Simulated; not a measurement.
# The black phosphorene bilayer (AB) between two gates, part 2 of 3

Aim: screening and gap of the neutral black phosphorene bilayer (AB) between oppositely charged gates.

Plane-wave DFT, PBE-D3(BJ), built-in PAW (set soft_1); PAW set soft_1 (the session's first sound run).

So far. Step 2 (Relaxing the slab): The lattice constant a goes from 4.620 to 4.318 Å.

### 3. Gated layer, displacement field 0

The slab is cut off from its images along the normal. Two sheets of opposite charge stand for the gates, so the stack stays neutral in a displacement field; barriers ahead of the sheets keep electrons from leaking to them. The uncharged case sets the zero.

The cell differs from the one that the last finished run ended in (c 46.380 → 44.938 Å).

File input.yaml:

```yaml
crystal:
  lattice:
    - [4.3183488086, 0.0, 0.0]
    - [0.0, 3.3065450884, 0.0]
    - [0.0, 0.0, 44.9381303906]
  atoms:
    - { symbol: P, position: [0.0793380421, 0.0, 0.4194656038] }
    - { symbol: P, position: [0.4227717955, 0.5, 0.4194772055] }
    - { symbol: P, position: [0.9234830265, 0.0, 0.4671990795] }
    - { symbol: P, position: [0.578573049, 0.5, 0.4672128968] }
    - { symbol: P, position: [0.0765169735, 0.5, 0.5328009205] }
    - { symbol: P, position: [0.421426951, 0.0, 0.5327871032] }
    - { symbol: P, position: [0.9206619579, 0.5, 0.5805343962] }
    - { symbol: P, position: [0.5772282045, 0.0, 0.5805227945] }
  periodic: [true, true, false]
  symmetry: { detect: true }
kpoints:
  mp_grid: { grid: [16, 22, 1] }
  band_path:
    path:
      - [0, 0, 0]
      - [0.5, 0, 0]
      - [0.5, 0.5, 0]
      - [0, 0, 0]
      - [0, 0.5, 0]
      - [0.5, 0.5, 0]
    npoints: 16
hamiltonian:
  xc: pbe
  dispersion: d3bj
  pseudopotentials: { kind: paw, paw: { folder: soft_1 } }
scf:
  occupations: { method: fermi_dirac, width: 0.02585 }
  convergence: { dr2_threshold: 1.0e-10 }
output:
  forces: true
  eigenvalues: true
  dos: { projected: true, e_range: [-3, 3], de: 0.01 }
  write_potential: true
  write_density: true
  volumetric_format: npy
  elf: true
external_charges:
  - { charge: 0, barrier: 10, axis: 3, height: 29.588, sigma: 0.25 }
  - { charge: 0, barrier: 10, axis: 3, height: 15.35, sigma: 0.25 }
```

Run with:

```sh
dft run input.yaml --threads 4 --pin off --max-ram 8192MiB --backend cpu --events-out ev --progress --plain --runs-dir out
```

Numbers of over 12 decimals in the logs are rounded to 6 here.

Log:

```text
[...]
Crystal: 8 atoms, lattice volume = 641.663 Å³
Basis set: ecut = 420 eV, 12555 PW (Γ), exchange–correlation on 60×48×640 points (8 copies of the dense FFT grid, shifted against one another)
Bands: 28, of which v1, the nominal top of the filled ones, is band 20 counted from 1 (19 counted from 0)
Symmetry: 4 space group operations
[...]
k-points: 108 of 352
[...]
SCF iter   1: F=—  HF=-6048.094809 eV  |F-HF|=—  |Δ(HF+E_count)|=         —  Δρ=1.90e-2  dr2=1.63e0  ethr=3.10e-3  ⟨swp⟩=18.2  Hψ=34968  notcnv=0  defer=1
[...]
SCF iter  12: F=-6047.735154 eV  HF=-6047.735154 eV  |F-HF|=8.00e-11  |Δ(HF+E_count)|=  7.09e-11  Δρ=8.87e-8  dr2=9.17e-11  ethr=1.00e-12  ⟨swp⟩=24.7  Hψ=37756  notcnv=0
SCF 1 converged in 12 iterations: F = -6047.735154 eV  dr2 = 9.17e-11
[...]
NSCF: frozen V_eff on 81 k-points
SCF converged after 12 iterations
Free energy (F): -6047.735154 eV
[...]
Internal energy: -6047.734866 eV  (E = F + TS)
E sigma→0 (E₀):  -6047.735010 eV
Entropy (-TS):   -0.000288 eV (-0.036 meV/atom)
Fermi energy:    -4.316653 eV
[...]
--- Forces (eV/Å), atoms and charges each counted from 1 ---
  atom   1  P      0.00026137     0.00000000     0.00235883
  atom   2  P     -0.00048606     0.00000000     0.00263356
  atom   3  P     -0.00340222     0.00000000     0.00172009
  atom   4  P      0.00298656     0.00000000     0.00199232
  atom   5  P      0.00340222     0.00000000    -0.00172009
  atom   6  P     -0.00298656     0.00000000    -0.00199232
  atom   7  P     -0.00026137     0.00000000    -0.00235883
  atom   8  P      0.00048606     0.00000000    -0.00263356
  external charge   1     0.00000000     0.00000000     0.01155912
  external charge   2     0.00000000     0.00000000    -0.01155346
  max |Σ_I F_I| component, the external charges' with the atoms': 5.65e-6 eV/Å
--- Band table (eV; the first three rows and the last of 108) ---
  k-point 0: bands = [... 16 lower, -6.6675, -6.6236, -5.3580, -4.3672, -4.2652, -3.5969, -3.5746, -3.2839, ... 4 higher]
  k-point 1: bands = [... 16 lower, -6.7921, -6.6515, -5.3350, -4.3840, -4.2428, -3.5550, -3.3797, -3.0794, ... 4 higher]
  k-point 2: bands = [... 16 lower, -7.0948, -6.6052, -5.3038, -4.4586, -4.1764, -3.4990, -2.7895, -2.5177, ... 4 higher]
  k-point 107: bands = [... 16 lower, -6.4344, -6.4344, -6.4264, -6.4264, -2.4471, -2.4471, -2.4377, -2.4377, ... 4 higher]
```

The job ended after 2 min (4 threads of Arm Neoverse V1, shared host; peak memory 2.1 GiB).

This step gave:

```
energy at zero smearing                                                             : -6047.7350 eV
gap along the path                                                                  : 0.1020 eV
smallest direct gap along the path                                                  : 0.1020 eV
gap, the smaller of path and mesh                                                   : 0.1020 eV
potential beyond the upper barrier and gate, less the barrier, from the Fermi level : 4.317 eV
```

Running mean over a fixed 2.7 Å (it still follows the layers) of the planar mean; beyond a gate it holds the 10 eV model barrier. Electron's electrostatic potential energy less the Fermi level against z:

```tsv
z (Å)	electron's electrostatic potential energy less the Fermi level (eV)
4	14.3
6	14.3
8	14.3
10	14.3
12	14.3
14	14.0
16	6.81
18	-3.50
20	-8.89
22	-3.92
24	-5.94
26	-5.93
28	3.04
30	10.9
32	14.3
34	14.3
36	14.3
38	14.3
40	14.3
```

The density of states has structure finer than the step of the table below, so its rows give means over 0.2 eV, whole bins alone (the curve runs from -3 to 1.26 eV). Peaks (eV: height): -2.80: 4.68, -2.25: 5.78, -1.98: 6.82, -1.80: 5.58, -1.48: 5.97, -1.06: 3.19, 1.21: 4.54.

Density of states against energy, zero at the Fermi level of the run, which the smearing sets inside the gap; means over each step:

```tsv
energy (eV)	density of states (states/eV a cell)
-2.8	3.95
-2.6	3.63
-2.4	4.69
-2.2	4.85
-2.0	5.79
-1.8	5.02
-1.6	4.60
-1.4	3.11
-1.2	2.13
-1.0	2.02
-0.8	1.27
-0.6	0.561
-0.4	0.316
-0.2	0.220
0.0	0.0405
0.2	0.538
0.4	1.15
0.6	3.24
0.8	3.35
1.0	3.51
```

Projected DOS per atom over height of the atomic layer and energy from the Fermi level. Layers: P2 P2 P2 P2 from below.

Values in states/eV, 22 rows by 4 columns, each cell a mean:
```
0.407 0.414 0.414 0.407
0.357 0.406 0.406 0.357
0.334 0.390 0.390 0.334
0.318 0.348 0.348 0.318
0.115 0.130 0.130 0.115
0.050 0.060 0.060 0.050
0.005 0.005 0.005 0.005
0.027 0.027 0.027 0.027
0.037 0.039 0.039 0.037
0.063 0.064 0.064 0.063
0.142 0.153 0.153 0.142
0.214 0.231 0.231 0.214
0.264 0.282 0.282 0.264
0.293 0.300 0.300 0.293
0.583 0.580 0.580 0.583
0.579 0.609 0.609 0.579
0.686 0.710 0.710 0.686
0.623 0.556 0.556 0.623
0.702 0.558 0.558 0.702
0.490 0.423 0.423 0.490
0.525 0.432 0.432 0.525
0.422 0.370 0.370 0.422
```
Columns: height of the atomic layer (Å) from 18.9 to 26.1 (not evenly spaced); rows upwards: energy from the Fermi level (eV) from -2.98 to 1.22.

The electronic bands at the labelled points (eV, zero at the Fermi level of the run, which the smearing sets inside the gap):

```tsv
point	band 17	band 18	band 19	band 20	band 21	band 22	band 23	band 24
Γ	-2.35	-2.31	-1.04	-0.05	0.05	0.72	0.74	1.03
halfway	-2.52	-1.48	-1.07	-1.01	0.86	1.32	1.43	1.52
X	-1.50	-1.50	-1.24	-1.24	1.42	1.43	1.48	1.48
halfway	-2.38	-2.38	-1.74	-1.74	1.99	1.99	2.63	2.63
S	-2.12	-2.12	-2.11	-2.11	1.87	1.87	1.88	1.88
halfway	-2.47	-2.22	-1.86	-1.42	1.18	1.20	1.73	1.81
Γ	-2.35	-2.31	-1.04	-0.05	0.05	0.72	0.74	1.03
halfway	-2.56	-2.05	-1.21	-1.02	0.41	0.55	1.01	1.53
Y	-2.85	-2.85	-2.47	-2.47	0.70	0.70	0.78	0.78
halfway	-2.42	-2.42	-1.90	-1.90	1.21	1.21	1.50	1.50
S	-2.12	-2.12	-2.11	-2.11	1.87	1.87	1.88	1.88
```

Electrostatic potential energy in the ca plane at fractional y = 0.000, with atoms of P within 0.2 Å of it. With pseudopotentials it is smooth inside the atoms' cores, unlike the true potential.

Ten even steps from '0' (-54 eV) to '9' (10 eV), each cell a mean:
```
99888888752256400016788888888777888888889999
99888888876677510026788888887777778888889999
99888888888777753467888887777533678888889999
99888888888888777777888766775100267888889999
99888888888888877788887422464000167888889999
99888888887788888888876100155200378888889999
99888888877778888888875100157645678888889999
99888888765667888888876311367777888888889999
99888887631146777788887666678888888888889999
99888887510015764567888777778888888888889999
99888887510015520037888877888888888888889999
```
Columns run along c (16.0 Å, from fractional 0.34 to 0.69 of the cell; values clipped at the 3rd and 97th percentile), rows up along a (4.3 Å). Atoms in or near the plane, at fractional coordinates: P at (0.42, 0.08), P at (0.47, 0.92), P at (0.53, 0.42), P at (0.58, 0.58).

ELF in the ca plane at fractional y = 0.000, with atoms of P within 0.2 Å of it. It is the smooth field of the valence electrons, not physical close to the nuclei.

Ten even steps from '0' (0.00) to '9' (0.97), each cell a mean:
```
00001589998788840179610000001121100000000000
00000147999766640167400000012444310000000000
00000001344322455553101343224555542100000000
00000000000001245421027998666411676410000000
00000000000000112110169987888401799741000000
00000000001110000000179821799746999851000000
00000000123321000000168500477889998630000000
00000001345653111110036533554467764100000000
00000135653355446763002456531111100000000000
00001368850047788998300233210000000000000000
00002589982179973699610011100000000000000000
```
Columns run along c (16.0 Å, from fractional 0.34 to 0.69 of the cell), rows up along a (4.3 Å). Atoms in or near the plane, at fractional coordinates: P at (0.42, 0.08), P at (0.47, 0.92), P at (0.53, 0.42), P at (0.58, 0.58).

Valence density in the ca plane at fractional y = 0.000, with atoms of P within 0.2 Å of it. It is the smooth field of the valence electrons, not physical close to the nuclei.

Values in e/Å³, 6 rows by 16 columns, each cell a mean:
```
0.00 0.00 0.07 0.47 0.52 0.54 0.44 0.17 0.06 0.07 0.15 0.20 0.04 0.00 0.00 0.00
0.00 0.00 0.02 0.09 0.12 0.35 0.41 0.09 0.15 0.19 0.40 0.49 0.13 0.01 0.00 0.00
0.00 0.00 0.01 0.06 0.07 0.12 0.13 0.10 0.54 0.61 0.63 0.43 0.23 0.01 0.00 0.00
0.00 0.00 0.03 0.17 0.18 0.07 0.06 0.10 0.48 0.47 0.52 0.53 0.13 0.01 0.00 0.00
0.00 0.00 0.07 0.44 0.46 0.20 0.17 0.08 0.34 0.42 0.14 0.11 0.03 0.00 0.00 0.00
0.00 0.00 0.13 0.50 0.55 0.62 0.59 0.15 0.11 0.14 0.07 0.07 0.02 0.00 0.00 0.00
```
Columns run along c (16.0 Å, from fractional 0.34 to 0.69 of the cell), rows up along a (4.3 Å). Atoms in or near the plane, at fractional coordinates: P at (0.42, 0.08), P at (0.47, 0.92), P at (0.53, 0.42), P at (0.58, 0.58).

The gap, the smaller of path and mesh, is 0.102 eV.

### 4. Gated layer, displacement field 0.905 V/nm

Edit input.yaml of step 3 so:

```diff
@@ -37,3 +37,2 @@
   eigenvalues: true
-  dos: { projected: true, e_range: [-3, 3], de: 0.01 }
   write_potential: true
@@ -41,5 +40,6 @@
   volumetric_format: npy
-  elf: true
 external_charges:
   - { charge: 0, barrier: 10, axis: 3, height: 29.588, sigma: 0.25 }
+  - { charge: -0.007139, axis: 3, height: 31.088, sigma: 0.5 }
   - { charge: 0, barrier: 10, axis: 3, height: 15.35, sigma: 0.25 }
+  - { charge: 0.007139, axis: 3, height: 13.85, sigma: 0.5 }
```

Log:

```text
[...]
Crystal: 8 atoms, lattice volume = 641.663 Å³
Basis set: ecut = 420 eV, 12555 PW (Γ), exchange–correlation on 60×48×640 points (8 copies of the dense FFT grid, shifted against one another)
Bands: 28, of which v1, the nominal top of the filled ones, is band 20 counted from 1 (19 counted from 0)
Symmetry: 2 space group operations
k-points: 108 of 352 (time reversal used)
[...]
SCF iter   1: F=—  HF=-6048.092373 eV  |F-HF|=—  |Δ(HF+E_count)|=         —  Δρ=1.90e-2  dr2=1.63e0  ethr=3.10e-3  ⟨swp⟩=18.2  Hψ=35326  notcnv=0
[...]
SCF iter  13: F=-6047.732764 eV  HF=-6047.732764 eV  |F-HF|=4.46e-11  |Δ(HF+E_count)|=  6.37e-11  Δρ=6.75e-8  dr2=6.55e-11  ethr=1.00e-12  ⟨swp⟩=24.9  Hψ=36722  notcnv=0
SCF 1 converged in 13 iterations: F = -6047.732764 eV  dr2 = 6.55e-11
[...]
SCF converged after 13 iterations
Free energy (F): -6047.732764 eV
[...]
Internal energy: -6047.732471 eV  (E = F + TS)
E sigma→0 (E₀):  -6047.732617 eV
Entropy (-TS):   -0.000293 eV (-0.037 meV/atom)
Fermi energy:    -4.317298 eV
[...]
--- Forces (eV/Å), atoms and charges each counted from 1 ---
  atom   1  P      0.00255988     0.00000000     0.00045472
  atom   2  P     -0.00281330     0.00000000     0.00088029
  atom   3  P     -0.00261225     0.00000000     0.00372868
  atom   4  P      0.00222655     0.00000000     0.00411614
  atom   5  P      0.00420924     0.00000000    -0.00007795
  atom   6  P     -0.00376301     0.00000000    -0.00023368
  atom   7  P      0.00195386     0.00000000    -0.00377596
  atom   8  P     -0.00176092     0.00000000    -0.00390018
  external charge   1     0.00000000     0.00000000     0.01097895
  external charge   2     0.00000000     0.00000000    -0.00032316
  external charge   3     0.00000000     0.00000000    -0.01216994
  external charge   4     0.00000000     0.00000000     0.00032267
  max |Σ_I F_I| component, the external charges' with the atoms': 5.84e-7 eV/Å
--- Band table (eV; the first three rows and the last of 108) ---
  k-point 0: bands = [... 16 lower, -6.6672, -6.6222, -5.3589, -4.3672, -4.2664, -3.5986, -3.5743, -3.2833, ... 4 higher]
  k-point 1: bands = [... 16 lower, -6.7903, -6.6512, -5.3359, -4.3840, -4.2441, -3.5547, -3.3814, -3.0787, ... 4 higher]
  k-point 2: bands = [... 16 lower, -7.0960, -6.6049, -5.3048, -4.4585, -4.1777, -3.4987, -2.7913, -2.5169, ... 4 higher]
  k-point 107: bands = [... 16 lower, -6.4522, -6.4513, -6.4104, -6.4095, -2.4661, -2.4621, -2.4236, -2.4196, ... 4 higher]
```

Wall time 2 min (4 threads); peak memory 1.8 GiB; 7.9 min of CPU time.

This step gave:

```
energy at zero smearing                                                             : -6047.7326 eV
gap along the path                                                                  : 0.1008 eV
smallest direct gap along the path                                                  : 0.1008 eV
gap, the smaller of path and mesh                                                   : 0.1008 eV
potential beyond the upper barrier and gate, less the barrier, from the Fermi level : 4.678 eV
```

The electronic bands at the labelled points (eV, zero at the Fermi level of the run, which the smearing sets inside the gap):

```tsv
point	band 17	band 18	band 19	band 20	band 21	band 22	band 23	band 24
Γ	-2.35	-2.30	-1.04	-0.05	0.05	0.72	0.74	1.03
halfway	-2.52	-1.48	-1.07	-1.00	0.86	1.32	1.43	1.52
X	-1.51	-1.49	-1.24	-1.24	1.41	1.44	1.46	1.51
halfway	-2.39	-2.38	-1.75	-1.73	1.98	1.99	2.62	2.64
S	-2.13	-2.13	-2.09	-2.09	1.85	1.86	1.89	1.90
halfway	-2.47	-2.22	-1.86	-1.42	1.18	1.20	1.73	1.81
Γ	-2.35	-2.30	-1.04	-0.05	0.05	0.72	0.74	1.03
halfway	-2.56	-2.05	-1.21	-1.02	0.41	0.55	1.01	1.53
Y	-2.85	-2.85	-2.47	-2.47	0.70	0.70	0.78	0.78
halfway	-2.42	-2.42	-1.89	-1.89	1.21	1.21	1.50	1.50
S	-2.13	-2.13	-2.09	-2.09	1.85	1.86	1.89	1.90
```

The gap, the smaller of path and mesh, is 0.101 eV.

### 5. Gated layer, displacement field 1.81 V/nm

Edit input.yaml of step 4 so:

```diff
@@ -42,4 +42,4 @@
   - { charge: 0, barrier: 10, axis: 3, height: 29.588, sigma: 0.25 }
-  - { charge: -0.007139, axis: 3, height: 31.088, sigma: 0.5 }
+  - { charge: -0.014279, axis: 3, height: 31.088, sigma: 0.5 }
   - { charge: 0, barrier: 10, axis: 3, height: 15.35, sigma: 0.25 }
-  - { charge: 0.007139, axis: 3, height: 13.85, sigma: 0.5 }
+  - { charge: 0.014279, axis: 3, height: 13.85, sigma: 0.5 }
```

Log:

```text
[...]
Crystal: 8 atoms, lattice volume = 641.663 Å³
Basis set: ecut = 420 eV, 12555 PW (Γ), exchange–correlation on 60×48×640 points (8 copies of the dense FFT grid, shifted against one another)
Bands: 28, of which v1, the nominal top of the filled ones, is band 20 counted from 1 (19 counted from 0)
Symmetry: 2 space group operations
k-points: 108 of 352 (time reversal used)
[...]
--- Band table (eV; the first three rows and the last of 108) ---
  k-point 0: bands = [... 16 lower, -6.6665, -6.6183, -5.3615, -4.3672, -4.2702, -3.6034, -3.5735, -3.2814, ... 4 higher]
  k-point 1: bands = [... 16 lower, -6.7854, -6.6505, -5.3386, -4.3840, -4.2479, -3.5539, -3.3864, -3.0766, ... 4 higher]
  k-point 2: bands = [... 16 lower, -7.0996, -6.6042, -5.3076, -4.4584, -4.1815, -3.4979, -2.7967, -2.5145, ... 4 higher]
  k-point 107: bands = [... 16 lower, -6.4738, -6.4729, -6.3915, -6.3905, -2.4882, -2.4841, -2.4046, -2.4005, ... 4 higher]
[key lines of the parts left out:]
SCF converged after 16 iterations
Free energy (F): -6047.725592 eV
Fermi energy:    -4.319264 eV
```

Elapsed: 2.2 min, on 4 threads; peak memory 1.8 GiB; 8.7 min of CPU time.

The gap, the smaller of path and mesh, is 0.097 eV.

### 6. Gated layer, displacement field 2.71 V/nm

Edit input.yaml of step 5 so:

```diff
@@ -42,4 +42,4 @@
   - { charge: 0, barrier: 10, axis: 3, height: 29.588, sigma: 0.25 }
-  - { charge: -0.014279, axis: 3, height: 31.088, sigma: 0.5 }
+  - { charge: -0.021418, axis: 3, height: 31.088, sigma: 0.5 }
   - { charge: 0, barrier: 10, axis: 3, height: 15.35, sigma: 0.25 }
-  - { charge: 0.014279, axis: 3, height: 13.85, sigma: 0.5 }
+  - { charge: 0.021418, axis: 3, height: 13.85, sigma: 0.5 }
```

Log:

```text
[...]
Crystal: 8 atoms, lattice volume = 641.663 Å³
Basis set: ecut = 420 eV, 12555 PW (Γ), exchange–correlation on 60×48×640 points (8 copies of the dense FFT grid, shifted against one another)
Bands: 28, of which v1, the nominal top of the filled ones, is band 20 counted from 1 (19 counted from 0)
Symmetry: 2 space group operations
k-points: 108 of 352 (time reversal used)
[...]
--- Band table (eV; the first three rows and the last of 108) ---
  k-point 0: bands = [... 16 lower, -6.6653, -6.6123, -5.3660, -4.3673, -4.2764, -3.6114, -3.5723, -3.2784, ... 4 higher]
  k-point 1: bands = [... 16 lower, -6.7782, -6.6493, -5.3431, -4.3840, -4.2541, -3.5527, -3.3946, -3.0735, ... 4 higher]
  k-point 2: bands = [... 16 lower, -7.1056, -6.6031, -5.3123, -4.4581, -4.1878, -3.4967, -2.8053, -2.5107, ... 4 higher]
  k-point 107: bands = [... 16 lower, -6.4964, -6.4955, -6.3735, -6.3725, -2.5113, -2.5073, -2.3865, -2.3825, ... 4 higher]
[key lines of the parts left out:]
SCF converged after 16 iterations
Free energy (F): -6047.713643 eV
Fermi energy:    -4.322546 eV
```

It took 2.2 min on 4 threads; peak memory 1.8 GiB.

The gap, the smaller of path and mesh, is 0.091 eV.

### 7. Gated layer, displacement field 3.62 V/nm

Edit input.yaml of step 6 so:

```diff
@@ -37,2 +37,3 @@
   eigenvalues: true
+  dos: { projected: true, e_range: [-3, 3], de: 0.01 }
   write_potential: true
@@ -40,6 +41,7 @@
   volumetric_format: npy
+  elf: true
 external_charges:
   - { charge: 0, barrier: 10, axis: 3, height: 29.588, sigma: 0.25 }
-  - { charge: -0.021418, axis: 3, height: 31.088, sigma: 0.5 }
+  - { charge: -0.028558, axis: 3, height: 31.088, sigma: 0.5 }
   - { charge: 0, barrier: 10, axis: 3, height: 15.35, sigma: 0.25 }
-  - { charge: 0.021418, axis: 3, height: 13.85, sigma: 0.5 }
+  - { charge: 0.028558, axis: 3, height: 13.85, sigma: 0.5 }
```

Log:

```text
[...]
Crystal: 8 atoms, lattice volume = 641.663 Å³
Basis set: ecut = 420 eV, 12555 PW (Γ), exchange–correlation on 60×48×640 points (8 copies of the dense FFT grid, shifted against one another)
Bands: 28, of which v1, the nominal top of the filled ones, is band 20 counted from 1 (19 counted from 0)
Symmetry: 2 space group operations
k-points: 108 of 352 (time reversal used)
[...]
--- Band table (eV; the first three rows and the last of 108) ---
  k-point 0: bands = [... 16 lower, -6.6639, -6.6050, -5.3722, -4.3675, -4.2851, -3.6221, -3.5707, -3.2747, ... 4 higher]
  k-point 1: bands = [... 16 lower, -6.7695, -6.6479, -5.3494, -4.3841, -4.2628, -3.5510, -3.4056, -3.0694, ... 4 higher]
  k-point 2: bands = [... 16 lower, -7.1138, -6.6016, -5.3189, -4.4579, -4.1966, -3.4950, -2.8170, -2.5060, ... 4 higher]
  k-point 107: bands = [... 16 lower, -6.5198, -6.5189, -6.3566, -6.3555, -2.5354, -2.5313, -2.3696, -2.3655, ... 4 higher]
[key lines of the parts left out:]
SCF converged after 14 iterations
Free energy (F): -6047.696917 eV
Fermi energy:    -4.327126 eV
```

Run time: 2.1 min. Hardware: 4 threads; peak memory 1.8 GiB; 8.3 min of CPU time.

Running mean over a fixed 2.7 Å (it still follows the layers) of the planar mean; beyond a gate it holds the 10 eV model barrier. The electron's electrostatic potential energy less the Fermi level by z:

```tsv
z (Å)	electron's electrostatic potential energy less the Fermi level (eV)
4	12.9
6	12.9
8	12.9
10	12.9
12	12.9
14	12.7
16	6.15
18	-3.67
20	-8.96
22	-3.94
24	-5.87
26	-5.83
28	3.42
30	11.9
32	15.7
34	15.8
36	15.8
38	15.8
40	15.8
```

The gap, the smaller of path and mesh, is 0.082 eV.

(Part 2 of 3 ends here.)

[Logs are printed without paths, hosts, clocks, repeated set-up lines and the standing remarks that a program may print on its own settings, such as how far it seeks lower states.]

[Hosts, paths, dates, database ids (printed as entryN), source tags and the programs' standing remarks are cut or masked in the printed files.]

[Maps of the electrostatic potential energy from the program leave out the sawtooth potential of an applied field or a dipole correction, so their vacuum need not be flat; planar profiles and work functions include it.]
